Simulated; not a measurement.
# Gap series from Tc(0001) / 4.0 Å vacuum / Tc(0001), part 2 of 2

Aim: how fast does the conductance fall with the vacuum gap, starting from Tc(0001) / 4.0 Å vacuum / Tc(0001)?

unnamed code; plane-wave DFT, PBE, PAW files; density and current solved under bias between two reservoirs (Landauer), atoms on ideal sites.

So far. Step 2 (Gap of 4.0 Å): I/V at 0.4 V is 0.1744 G0 per cell. The conductance at 0 V is 1.4 times that: the 0 V transmission averaged over ±0.2 eV is 0.24; the step from there to 0.17 is the change of the transmission under bias.

## Step 3: The sweep at 5.5 Å, gap 5.5 A, plane to plane

The gap changes to 5.5 Å.

The cell differs from the one that the last finished run ended in (c 66.378 → 67.878 Å).

Contents of input.yaml:

```yaml
crystal:
  lattice:
    - [2.74, 0.0, 0.0]
    - [-1.37, 2.3729096064, 0.0]
    - [0.0, 0.0, 67.878]
  atoms:
    - { symbol: Tc, position: [0.3333333333, 0.6666666667, 0.103126197] }
    - { symbol: Tc, position: [0.6666666667, 0.3333333333, 0.1355225552] }
    - { symbol: Tc, position: [0.3333333333, 0.6666666667, 0.1679189133] }
    - { symbol: Tc, position: [0.6666666667, 0.3333333333, 0.2003152715] }
    - { symbol: Tc, position: [0.3333333333, 0.6666666667, 0.2327116297] }
    - { symbol: Tc, position: [0.6666666667, 0.3333333333, 0.2651079879] }
    - { symbol: Tc, position: [0.3333333333, 0.6666666667, 0.297504346] }
    - { symbol: Tc, position: [0.6666666667, 0.3333333333, 0.3299007042] }
    - { symbol: Tc, position: [0.3333333333, 0.6666666667, 0.3622970624] }
    - { symbol: Tc, position: [0.6666666667, 0.3333333333, 0.3946934205] }
    - { symbol: Tc, position: [0.3333333333, 0.6666666667, 0.4270897787] }
    - { symbol: Tc, position: [0.6666666667, 0.3333333333, 0.4594861369] }
    - { symbol: Tc, position: [0.6666666667, 0.3333333333, 0.5405138631] }
    - { symbol: Tc, position: [0.3333333333, 0.6666666667, 0.5729102213] }
    - { symbol: Tc, position: [0.6666666667, 0.3333333333, 0.6053065795] }
    - { symbol: Tc, position: [0.3333333333, 0.6666666667, 0.6377029376] }
    - { symbol: Tc, position: [0.6666666667, 0.3333333333, 0.6700992958] }
    - { symbol: Tc, position: [0.3333333333, 0.6666666667, 0.702495654] }
    - { symbol: Tc, position: [0.6666666667, 0.3333333333, 0.7348920121] }
    - { symbol: Tc, position: [0.3333333333, 0.6666666667, 0.7672883703] }
    - { symbol: Tc, position: [0.6666666667, 0.3333333333, 0.7996847285] }
    - { symbol: Tc, position: [0.3333333333, 0.6666666667, 0.8320810867] }
    - { symbol: Tc, position: [0.6666666667, 0.3333333333, 0.8644774448] }
    - { symbol: Tc, position: [0.3333333333, 0.6666666667, 0.896873803] }
kpoints:
  mp_grid: { grid: [8, 8, 1] }
hamiltonian:
  xc: pbe
scf:
  occupations: { method: fermi_dirac, width: 0.1 }
  max_iter: 80
output:
  current_voltage:
    leads: [[5, 7], [17, 19]]
    bias: [0.4, 0.8]
    kmesh: [18, 18]
    de: 0.036
    electrode_ends: [11, 12]
  write_potential: true
  write_density: true
  volumetric_format: npy
```

On the command line:

```bash
$ dft run input.yaml --threads 4 --pin off --max-ram 15360MiB --backend cpu --events-out ev --progress --plain --runs-dir out
```

Numbers of over 12 decimals in the logs are rounded to 6 here.

The log of the run:

```text
[...]
Crystal: 24 atoms, lattice volume = 441.327 Å³
Basis set: ecut = 500 eV, 10891 PW (Γ)
Bands: 216, of which v1, the nominal top of the filled ones, is band 180 counted from 1 (179 counted from 0)
Symmetry: 12 space group operations
[...]
k-points: 10 of 64 (time reversal used)
[...]
SCF iter   1: F=—  HF=-129558.368346 eV  |F-HF|=—  |Δ(HF+E_count)|=         —  Δρ=5.90e-2  dr2=3.62e2  ethr=3.10e-3  ⟨swp⟩=6.8  Hψ=8207  notcnv=0  defer=2
[...]
SCF iter  10: F=-129549.450692 eV  HF=-129549.450692 eV  |F-HF|=1.16e-8  |Δ(HF+E_count)|=   1.99e-8  Δρ=1.50e-6  dr2=1.66e-8  ethr=2.78e-11  ⟨swp⟩=7.4  Hψ=6341  notcnv=0
SCF 1 converged in 10 iterations: F = -129549.450692 eV  dr2 = 1.66e-8
[...]
bias +0 V, iteration  1: dr2 2.40e-1 eV, mean Fermi level 16.4514 eV
bias +0 V, iteration  2: dr2 2.23e-3 eV, mean Fermi level 16.4530 eV
bias +0 V, iteration  3: dr2 7.61e-5 eV, mean Fermi level 16.4532 eV
bias +0 V, iteration  4: dr2 3.85e-6 eV, mean Fermi level 16.4532 eV
bias +0 V, iteration  5: dr2 1.40e-7 eV, mean Fermi level 16.4533 eV
bias +0 V, iteration  6: dr2 1.21e-8 eV, mean Fermi level 16.4533 eV
bias +0.4 V, iteration  1: dr2 5.33e2 eV, mean Fermi level 16.4564 eV
bias +0.4 V, iteration  2: dr2 1.68e1 eV, mean Fermi level 16.4496 eV
bias +0.4 V, iteration  3: dr2 4.21e-1 eV, mean Fermi level 16.4523 eV
bias +0.4 V, iteration  4: dr2 2.09e-3 eV, mean Fermi level 16.4526 eV
bias +0.4 V, iteration  5: dr2 7.69e-5 eV, mean Fermi level 16.4527 eV
bias +0.4 V, iteration  6: dr2 3.19e-6 eV, mean Fermi level 16.4527 eV
bias +0.4 V, iteration  7: dr2 1.83e-7 eV, mean Fermi level 16.4527 eV
bias +0.4 V, iteration  8: dr2 1.30e-8 eV, mean Fermi level 16.4527 eV
bias +0.8 V, iteration  1: dr2 1.02e0 eV, mean Fermi level 16.4572 eV
bias +0.8 V, iteration  2: dr2 6.94e-2 eV, mean Fermi level 16.4598 eV
bias +0.8 V, iteration  3: dr2 2.68e-3 eV, mean Fermi level 16.4604 eV
bias +0.8 V, iteration  4: dr2 1.45e-5 eV, mean Fermi level 16.4606 eV
bias +0.8 V, iteration  5: dr2 2.44e-5 eV, mean Fermi level 16.4605 eV
bias +0.8 V, iteration  6: dr2 3.95e-7 eV, mean Fermi level 16.4605 eV
bias +0.8 V, iteration  7: dr2 8.37e-8 eV, mean Fermi level 16.4605 eV
transmission: 167 of 1665 steps passed
transmission: 333 of 1665 steps passed
[...]
transmission: 1665 of 1665 steps passed
[...]
SCF converged after 10 iterations
Free energy (F): -129549.450692 eV
[...]
Internal energy: -129548.661446 eV  (E = F + TS)
E sigma→0 (E₀):  -129549.056069 eV
Entropy (-TS):   -0.789247 eV (-32.885 meV/atom)
Fermi energy:    16.446153 eV
[...]
--- Band table (eV; the first three rows and the last of 10) ---
  k-point 0: bands = [... 176 lower, 15.4450, 15.4450, 15.4450, 15.4450, 15.5510, 15.5510, 15.5510, 15.5510, ... 32 higher]
  k-point 1: bands = [... 176 lower, 15.5948, 15.5948, 15.6328, 15.6332, 15.6711, 15.7298, 15.7299, 15.7438, ... 32 higher]
  k-point 2: bands = [... 176 lower, 15.9089, 15.9092, 16.0045, 16.0046, 16.2430, 16.2430, 16.4805, 16.4806, ... 32 higher]
  k-point 9: bands = [... 176 lower, 16.3048, 16.3054, 16.4048, 16.4055, 16.5802, 16.5811, 16.9039, 16.9054, ... 32 higher]
--- Current–voltage curve ---
[...]
electrodes : end at 31.19 and 36.69 Å
  density    : 358 bands, filled at a thermal energy of 1.000e-1 eV; current at 300 K
[...]
At 0 V the conductance is 6.5180e-6 S, 1.0025e14 S/m².
```

Elapsed: 13 min, on 4 threads of Arm Neoverse V1, shared host; peak memory 4.7 GiB; 45 min of CPU time.

Numbers from this step:

```yaml
free_energy: -129549.4507 eV
energy_at_zero_smearing: -129549.0561 eV
fermi_energy: 16.45 eV
conductance_at_0_v: 1.00e14 S/m²
conductance_at_0_v_per_cell: 0.08412 G₀
current_at_0p4_v: 1.16e-6 A
voltage_drop_at_0p4_v: 0.3774 V
current_at_0p8_v: 3.25e-6 A
voltage_drop_at_0p8_v: 0.7649 V
i_v_at_the_lowest_positive_bias_per_cell: 0.03744 G₀
```

Cell area 6.502 Å². The current through one cell, I by bias:

```csv
bias (V),"current through one cell, I (μA)"
0.000,0
0.400,1.16
0.800,3.25
```

Curves for up to five of the biases; the window between the two Fermi levels is ±V/2. Transmission per spin, zone mean against energy, zero at the mean Fermi level; read off at these points:

```csv
energy (eV),0 V,0.4 V,0.8 V
-0.684,-,-,0.0357
-0.648,-,-,0.0227
-0.612,-,-,0.0171
-0.576,-,-,0.0353
-0.540,-,-,0.0420
-0.504,-,-,0.0402
-0.468,-,0.0352,0.0389
-0.432,-,0.0279,0.0419
-0.396,-,0.0352,0.0394
-0.360,-,0.0496,0.0425
-0.324,-,0.0666,0.0426
-0.288,0.0756,0.0586,0.0561
-0.252,0.0779,0.0451,0.0619
-0.216,0.0484,0.0658,0.0598
-0.180,0.0327,0.0623,0.0765
-0.144,0.0688,0.0364,0.0876
-0.108,0.0606,0.0528,0.0665
-0.072,0.0608,0.0528,0.0419
-0.036,0.0884,0.0347,0.0442
0.000,0.0813,0.0205,0.0545
0.036,0.0815,0.0281,0.0481
0.072,0.105,0.0205,0.0473
0.108,0.101,0.0188,0.0476
0.144,0.101,0.0297,0.0329
0.180,0.0655,0.0275,0.0413
0.216,0.0572,0.0555,0.0494
0.252,0.0830,0.0654,0.0524
0.288,0.0499,0.0830,0.0512
0.324,-,0.0851,0.0488
0.360,-,0.0561,0.0491
0.396,-,0.0419,0.0477
0.432,-,0.0405,0.0499
0.468,-,0.0381,0.0629
0.504,-,-,0.0468
0.540,-,-,0.0333
0.576,-,-,0.0255
0.612,-,-,0.0335
0.648,-,-,0.0336
0.684,-,-,0.0343
```

Open channels of the leads at 0 V, zone mean against energy, zero at the Fermi level:

```csv
energy (eV),channels left,channels right
-0.288,1.54,1.54
-0.252,1.60,1.60
-0.216,1.43,1.43
-0.180,1.47,1.47
-0.144,1.49,1.49
-0.108,1.46,1.46
-0.072,1.47,1.47
-0.036,1.51,1.51
0.000,1.51,1.51
0.036,1.51,1.51
0.072,1.56,1.56
0.108,1.49,1.49
0.144,1.40,1.40
0.180,1.47,1.47
0.216,1.41,1.41
0.252,1.45,1.45
0.288,1.38,1.38
```

Hartree potential energy less that at 0 V, planar mean against z:

```csv
z (Å),0.4 V (eV),0.8 V (eV)
0,1.5e-4,0.0039
2,0.0783,0.161
4,0.155,0.317
6,0.201,0.410
8,0.199,0.407
10,0.199,0.407
12,0.199,0.407
14,0.198,0.405
16,0.198,0.404
18,0.194,0.401
20,0.192,0.396
22,0.192,0.393
24,0.185,0.382
26,0.186,0.383
28,0.180,0.363
30,0.179,0.353
32,0.173,0.326
34,-0.0158,-0.104
36,-0.170,-0.372
38,-0.170,-0.372
40,-0.180,-0.371
42,-0.186,-0.376
44,-0.187,-0.377
46,-0.193,-0.380
48,-0.194,-0.383
50,-0.196,-0.387
52,-0.198,-0.390
54,-0.200,-0.391
56,-0.201,-0.393
58,-0.201,-0.392
60,-0.201,-0.392
62,-0.201,-0.396
64,-0.150,-0.298
66,-0.0732,-0.144
```

I/V at 0.4 V is 0.03744 G0 per cell, against 0.1744 at 4 Å. The conductance at 0 V is 2.2 times that: the 0 V transmission averaged over ±0.2 eV is 0.077; the step from there to 0.037 is the change of the transmission under bias.

By hand for the two widest gaps: β = ln(0.174/0.0374) / (5.5 − 4) Å = 1.03 Å⁻¹, and ħ²β²/8m = 0.9525 eV Å² × β² = 1.00 eV.

## Step 4: Differences of the sweep at 4.0 Å

This step: plane-wave DFT, PBE, PAW files; density and current solved under bias between two reservoirs (Landauer), differences of the sweep.

The dI/dV by differences by bias:

```csv
bias (V),dI/dV by differences (G0 a cell)
0.200,0.174
0.600,0.186
```

## Step 5: Differences of the sweep at 5.5 Å

The dI/dV by differences by bias:

```csv
bias (V),dI/dV by differences (G0 a cell)
0.200,0.0374
0.600,0.0674
```

## Step 6: The decay with the gap

This step: plane-wave DFT, PBE, PAW files; density and current solved under bias between two reservoirs (Landauer), atoms on ideal sites; fit of ln against the gap.

The conductance at 0 V by gap:

```csv
gap (Å),conductance at 0 V (S/m²)
4.000,2.8e14
5.500,1.0e14
```

The current at 0.8 V by gap:

```csv
gap (Å),current at 0.8 V (μA)
4.000,11.2
5.500,3.25
```

## Step 7: Outcome

```
I/V at 0.4 V, gap 4 Å                         : 0.1744 G0 per cell
I/V at 0.4 V, gap 5.5 Å                       : 0.03744 G0 per cell
decay constant β between the two widest gaps  : 1.03 Å⁻¹
apparent barrier ħ²β²/8m from the widest gaps : 1.00 eV
```

In words: Between the two widest gaps the current (at 0.4 V) falls by a factor of 2.8 per ångström (β = 1.0 Å⁻¹), an apparent barrier of 1.0 eV. The gaps are counted from plane to plane of nuclei. That is far under a work function; overlap of the surface potentials can't be assumed to explain it, and resonant states of the two faces may carry the current. The conductance at 0 V is 1.4 times I/V at 4 Å and 2.2 times I/V at 5.5 Å. At 5.5 Å the 0 V transmission averaged over ±0.2 eV is 0.077; the step from there to 0.037 is the change of the transmission under bias. The decay is taken from the current. At 0.8 V the share of the bias that falls between the cuts in the two leads rises from 85 % at 4 Å to 95.6 % at 5.5 Å. On every other k-point the current at 5.5 Å differs by up to 40 % (at 0.4 V), so the mesh isn't converged.

[Logs are printed without paths, hosts, clocks, repeated set-up lines and the standing remarks that a program may print on its own settings, such as how far it seeks lower states.]

[Hosts, paths, dates, database ids (printed as entryN), source tags and the programs' standing remarks are cut or masked in the printed files.]
